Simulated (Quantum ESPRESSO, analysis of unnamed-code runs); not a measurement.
Computed results, one entry a study. Some values are withheld and marked by numbers in brackets.

### Vibrations at C_Si in Si (Fd-3m) from displaced atoms (Quantum ESPRESSO)

The cell holds 54 atoms: 53 Si and 1 C. Its edges and angles: a = 11.456 Å, b = 11.456 Å, c = 11.456 Å, α = 60.0°, β = 60.0°, γ = 60.0°. It derives from Si. Nearest the centre at fractional (0.417, 0.417, 0.417): C28 at 0.01 Å, Si33 at 2.02 Å, Si45 at 2.02 Å, Si29 at 2.02 Å, Si27 at 2.03 Å, Si16 at 3.74 Å, Si34 at 3.74 Å, Si32 at 3.74 Å.

| Item | Value |
| --- | --- |
| method | Quantum ESPRESSO plane-wave DFT, LDA, GBRV 1.5 LDA potentials; relaxation of all atoms of a defect supercell at fixed charge in a uniform background (and 2 further levels or steps) |
| program | Quantum ESPRESSO 7.5 and analysis of the unnamed code runs 0.2.0 |
| settings of one run | cutoff 612.256 eV, 116 bands, potential files C: c_lda_v1.2.uspp.F.UPF, Si: si_lda_v1.uspp.F.UPF, valence C: 4.0, Si: 4.0 e, potential kinds C: us, Si: us, LDA form PZ81 |
| cost | 31 runs, 29 min in all on 4 MPI ranks of Arm Neoverse V1, shared host (the runs of this entry) |
| notes | Limits: harmonic modes at zero temperature, one cell at the zone centre, and LDA’s own bond lengths, which move frequencies by a few per cent; hydrogen in a bridge or a short hydrogen bond is strongly anharmonic, and modes on the outer displaced atoms depend on the cut. |
| atoms displaced | 5 |
| highest modes | [2] |
| highest mode lies on | [1] |

Q: Give the missing entries.

[1] highest mode lies on (Si53C (C_Si)): C28, share 0.80. The highest mode lies at 554 cm⁻¹, with a share of 0.80 on C28.
[2] highest modes (Si53C (C_Si)): 554 (3 modes), 378, 366 (2 modes), 349 (3 modes) cm⁻¹. The highest mode lies at 554 cm⁻¹, with a share of 0.80 on C28.

[Hosts, paths, dates, database ids (printed as entryN), source tags and the programs' standing remarks are cut or masked in the printed files.]
